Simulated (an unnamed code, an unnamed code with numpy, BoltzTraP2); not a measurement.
# Band extrema and thermoelectric coefficients of Li3TeCl (invented, started as antiperovskite), part 3 of 4

Wanted: the gap, valleys, effective masses and constant-relaxation-time transport of Li3TeCl (invented, started as antiperovskite).

unnamed code; DFT PBEsol, scalar-relativistic, plane waves, PAW.

So far, gap on the ground-state mesh (eV): step 2 (a first look on a coarse mesh) 2.51; step 3 (relaxation, k-mesh 4×4×4) 3.36; step 5 (tight relaxation) 3.36; step 7 (curvature at the band edges) 3.36.

### 8. Boltzmann transport at constant relaxation time

Boltzmann transport with one relaxation time: doping only moves the chemical potential, and τ drops out of the Seebeck and Hall coefficients.

This step: DFT PBEsol, scalar-relativistic, plane waves, PAW (unnamed code with numpy post-processing).

Numbers from this step:

```yaml
hole_density_of_states_mass_at_300_k: 5.28 m_e, all valleys
electron_density_of_states_mass_at_300_k: 0.392 m_e, all valleys; rough where light
gap_used: 3.359 eV
```

Rigid bands, constant relaxation time; rows that the mesh does not resolve are left out; x, y and z agree. Transport, by row, the first 40 of 48 rows:

```
T (K)  doping (cm^-3, + holes)  mu - E_VBM (eV)  S x (uV/K)  sigma/tau x (1/(Ω m s))  kappa_e/tau x (W/(m K s))  S² sigma/tau x (W/(m K² s))  R_H, B along z (cm³/C)  Lorenz number (1e-8 V²/K²)  conductivity mass (m_e)  minority/majority carriers  mean S with tau ~ 1/DOS (uV/K)
  300                 -1.00e21            3.752       -33.1                  5.60e19                    4.01e14                      6.12e10                -0.00621                        2.39                    0.503                    2.90e-64                           -15.4
  300                 -3.00e20            3.582       -68.2                  1.88e19                    1.29e14                      8.74e10                 -0.0208                        2.28                    0.449                    6.70e-61                           -36.8
  300                 -1.00e20            3.497        -113                  6.66e18                    4.76e13                      8.50e10                 -0.0627                        2.38                    0.423                    5.40e-59                           -29.2
  300                 -3.00e19            3.432      -155.3                  2.12e18                    1.72e13                      5.11e10                  -0.209                        2.71                    0.399                    2.20e-57                           -50.4
  300                 -1.00e19            3.385      -212.3                  7.26e17                    5.73e12                      3.27e10                  -0.627                        2.63                    0.388                    4.20e-56                          -124.7
  300                 -3.00e18            3.345      -300.7                  2.20e17                    1.66e12                      1.99e10                   -2.09                        2.52                    0.385                    6.60e-55                          -219.8
  300                 -1.00e18            3.314      -390.9                  7.35e16                    5.46e11                      1.12e10                   -6.26                        2.48                    0.384                    6.60e-54                          -311.5
  300                 -1.00e17            3.253      -587.3                  7.36e15                    5.42e10                       2.54e9                   -62.6                        2.46                    0.383                    6.90e-52                          -508.5
  300                  1.00e17           0.2074       918.1                  2.11e15                    1.11e10                       1.78e9                    50.5                        1.75                     1.33                    6.90e-52                           856.9
  300                  1.00e18           0.1478       719.7                  2.11e16                    1.11e11                      1.09e10                    5.05                        1.75                     1.33                    6.90e-54                           658.6
  300                  3.00e18           0.1194       625.1                  6.34e16                    3.33e11                      2.48e10                    1.68                        1.75                     1.33                    7.70e-55                             564
  300                  1.00e19           0.0881       521.5                  2.11e17                    1.11e12                      5.74e10                   0.505                        1.75                     1.34                    6.90e-56                           460.7
  300                  3.00e19           0.0592       427.4                  6.32e17                    3.33e12                      1.16e11                   0.168                        1.75                     1.34                    7.50e-57                           367.3
  300                  1.00e20           0.0264       325.3                  2.10e18                    1.11e13                      2.22e11                  0.0501                        1.76                     1.34                    6.30e-58                           267.6
  300                  3.00e20          -0.0066       234.8                  6.23e18                    3.35e13                      3.44e11                  0.0165                        1.79                     1.36                    5.90e-59                             182
  300                  1.00e21          -0.0529       143.6                  1.99e19                    1.14e14                      4.10e11                 0.00472                        1.91                     1.42                    2.90e-60                            95.6
  600                 -1.00e21            3.743       -65.4                  5.51e19                    7.47e14                      2.36e11                -0.00623                        2.26                    0.512                    3.90e-32                           -31.9
  600                 -3.00e20            3.566      -123.1                  1.83e19                    2.34e14                      2.78e11                 -0.0209                        2.13                    0.462                    4.10e-30                           -63.2
  600                 -1.00e20            3.465      -189.1                  6.41e18                    8.47e13                      2.29e11                 -0.0628                         2.2                    0.439                    8.50e-29                           -84.5
  600                 -3.00e19            3.381      -269.3                  1.99e18                    2.82e13                      1.44e11                   -0.21                        2.36                    0.425                    1.40e-27                          -144.5
  600                 -1.00e19            3.316      -352.7                  6.71e17                    9.83e12                      8.35e10                  -0.629                        2.44                     0.42                    1.50e-26                          -225.6
  600                 -3.00e18            3.251      -451.7                  2.02e17                    3.00e12                      4.13e10                    -2.1                        2.47                    0.417                    1.80e-25                          -324.4
  600                 -1.00e18            3.193        -545                  6.76e16                    1.00e12                      2.01e10                   -6.29                        2.48                    0.417                    1.60e-24                          -417.7
  600                 -1.00e17            3.073      -742.7                  6.77e15                    1.01e11                       3.73e9                   -62.9                        2.48                    0.416                    1.70e-22                          -615.5
  600                  1.00e17           0.4803        1010                  1.72e15                    1.57e10                       1.75e9                    42.7                        1.52                     1.64                    1.70e-22                           950.7
  600                  1.00e18           0.3612       811.1                  1.72e16                    1.57e11                      1.13e10                    4.27                        1.52                     1.64                    1.70e-24                           752.3
  600                  3.00e18           0.3044       716.5                  5.16e16                    4.71e11                      2.65e10                    1.42                        1.52                     1.64                    1.80e-25                           657.6
  600                  1.00e19           0.2421       612.8                  1.72e17                    1.57e12                      6.46e10                   0.427                        1.52                     1.64                    1.70e-26                             554
  600                  3.00e19            0.185       518.3                  5.15e17                    4.71e12                      1.38e11                   0.142                        1.52                     1.64                    1.80e-27                           459.5
  600                  1.00e20           0.1218       415.1                  1.71e18                    1.57e13                      2.95e11                  0.0423                        1.53                     1.65                    1.60e-28                           356.6
  600                  3.00e20           0.0624         322                  5.07e18                    4.68e13                      5.26e11                  0.0139                        1.54                     1.67                    1.70e-29                           264.3
  600                  1.00e21          -0.0086       223.6                  1.62e19                    1.53e14                      8.11e11                 0.00389                        1.57                     1.74                    1.30e-30                             168
  900                 -1.00e21            3.728       -94.6                  5.37e19                    1.02e15                      4.80e11                -0.00625                        2.12                    0.525                    3.00e-21                           -48.3
  900                 -3.00e20            3.537      -165.9                  1.77e19                    3.21e14                      4.86e11                 -0.0209                        2.02                    0.478                    1.20e-19                           -91.6
  900                 -1.00e20            3.417      -243.4                  6.12e18                    1.13e14                      3.63e11                 -0.0629                        2.05                     0.46                    1.70e-18                            -139
  900                 -3.00e19            3.308      -336.9                  1.87e18                    3.55e13                      2.13e11                   -0.21                         2.1                    0.451                    2.20e-17                          -217.7
  900                 -1.00e19            3.219      -427.7                  6.29e17                    1.21e13                      1.15e11                  -0.631                        2.13                    0.448                    2.10e-16                          -304.3
  900                 -3.00e18            3.123      -529.9                  1.89e17                    3.64e12                      5.31e10                    -2.1                        2.14                    0.447                    2.40e-15                          -405.1
  900                 -1.00e18            3.038      -624.1                  6.31e16                    1.22e12                      2.46e10                   -6.31                        2.14                    0.446                    2.20e-14                            -499
  900                 -1.00e17            2.859      -822.3                  6.32e15                    1.22e11                       4.27e9                   -63.1                        2.14                    0.446                    2.20e-12                            -697
```

Mean of the diagonal. Seebeck coefficient against p-type doping:

```
p-type doping (cm^-3)  300 K (μV/K)  600 K (μV/K)  900 K (μV/K)
               1.0e17           918          1010          1056
               1.0e18           720           811           858
               3.0e18           625           716           763
               1.0e19           522           613           660
               3.0e19           427           518           565
               1.0e20           325           415           462
               3.0e20           235           322           368
               1.0e21           144           224           266
```

The density of states has structure finer than the step of the table below, so its rows give means over 0.2 eV, whole bins alone (the curve runs from -1.5 to 4.82 eV). Peaks (eV: height): -1.46: 15.0, -0.78: 9.40, -0.62: 9.28, -0.22: 17.9, 4.42: 2.96.

Density of states against energy, zero at the valence-band maximum; means over each step:

```
energy (eV)  density of states (states/eV/cell)
       -1.4                                10.4
       -1.2                                5.57
       -1.0                                5.31
       -0.8                                7.19
       -0.6                                7.79
       -0.4                                6.99
       -0.2                                10.4
        0.0                                1.37
        0.2                                   0
        0.4                                   0
        0.6                                   0
        0.8                                   0
        1.0                                   0
        1.2                                   0
        1.4                                   0
        1.6                                   0
        1.8                                   0
        2.0                                   0
        2.2                                   0
        2.4                                   0
        2.6                                   0
        2.8                                   0
        3.0                                   0
        3.2                                   0
        3.4                              0.0579
        3.6                               0.438
        3.8                               0.796
        4.0                                1.19
        4.2                                1.76
        4.4                                2.78
        4.6                                1.84
```

Settings: bands on 10×10×10 points, 416 star functions (5 a point), sums on 70×70×70; no shift of the gap.

The thermal density-of-states mass of electrons, 0.39 mₑ, agrees with 0.37 mₑ from the curvature and the valley count.

Wall times in the study that this comes from, which may hold more runs than are used here (unnamed code, PBEsol, Li3TeCl, 5 atoms, cutoff 420 eV), all on 4 threads of AMD EPYC 9R45 (Zen 5), shared host:

| run | k-mesh | dense mesh | runs | wall time |
| --- | --- | --- | --- | --- |
| SCF | 4×4×4 | – | 1 | 0.43 s |
| cell relaxation | 4×4×4 | – | 1 | 2.6 s |
| cell relaxation | 6×6×6 | – | 2 | 0.91 to 1.2 s each |
| SCF, dense-mesh levels and bands, from a saved state | 6×6×6 | 10×10×10 | 1 | 1.2 s |
| SCF and states at listed k-points, from a saved state | 6×6×6 | – | 1 | 1.9 s |

(Continued in part 4 of 4.)

[Launcher and loader lines and one remark on files are left out of these logs.]

[Logs are printed without paths, hosts, clocks, repeated set-up lines and the standing remarks that a program may print on its own settings, such as how far it seeks lower states.]

[Hosts, paths, dates, database ids (printed as entryN), source tags and the programs' standing remarks are cut or masked in the printed files.]
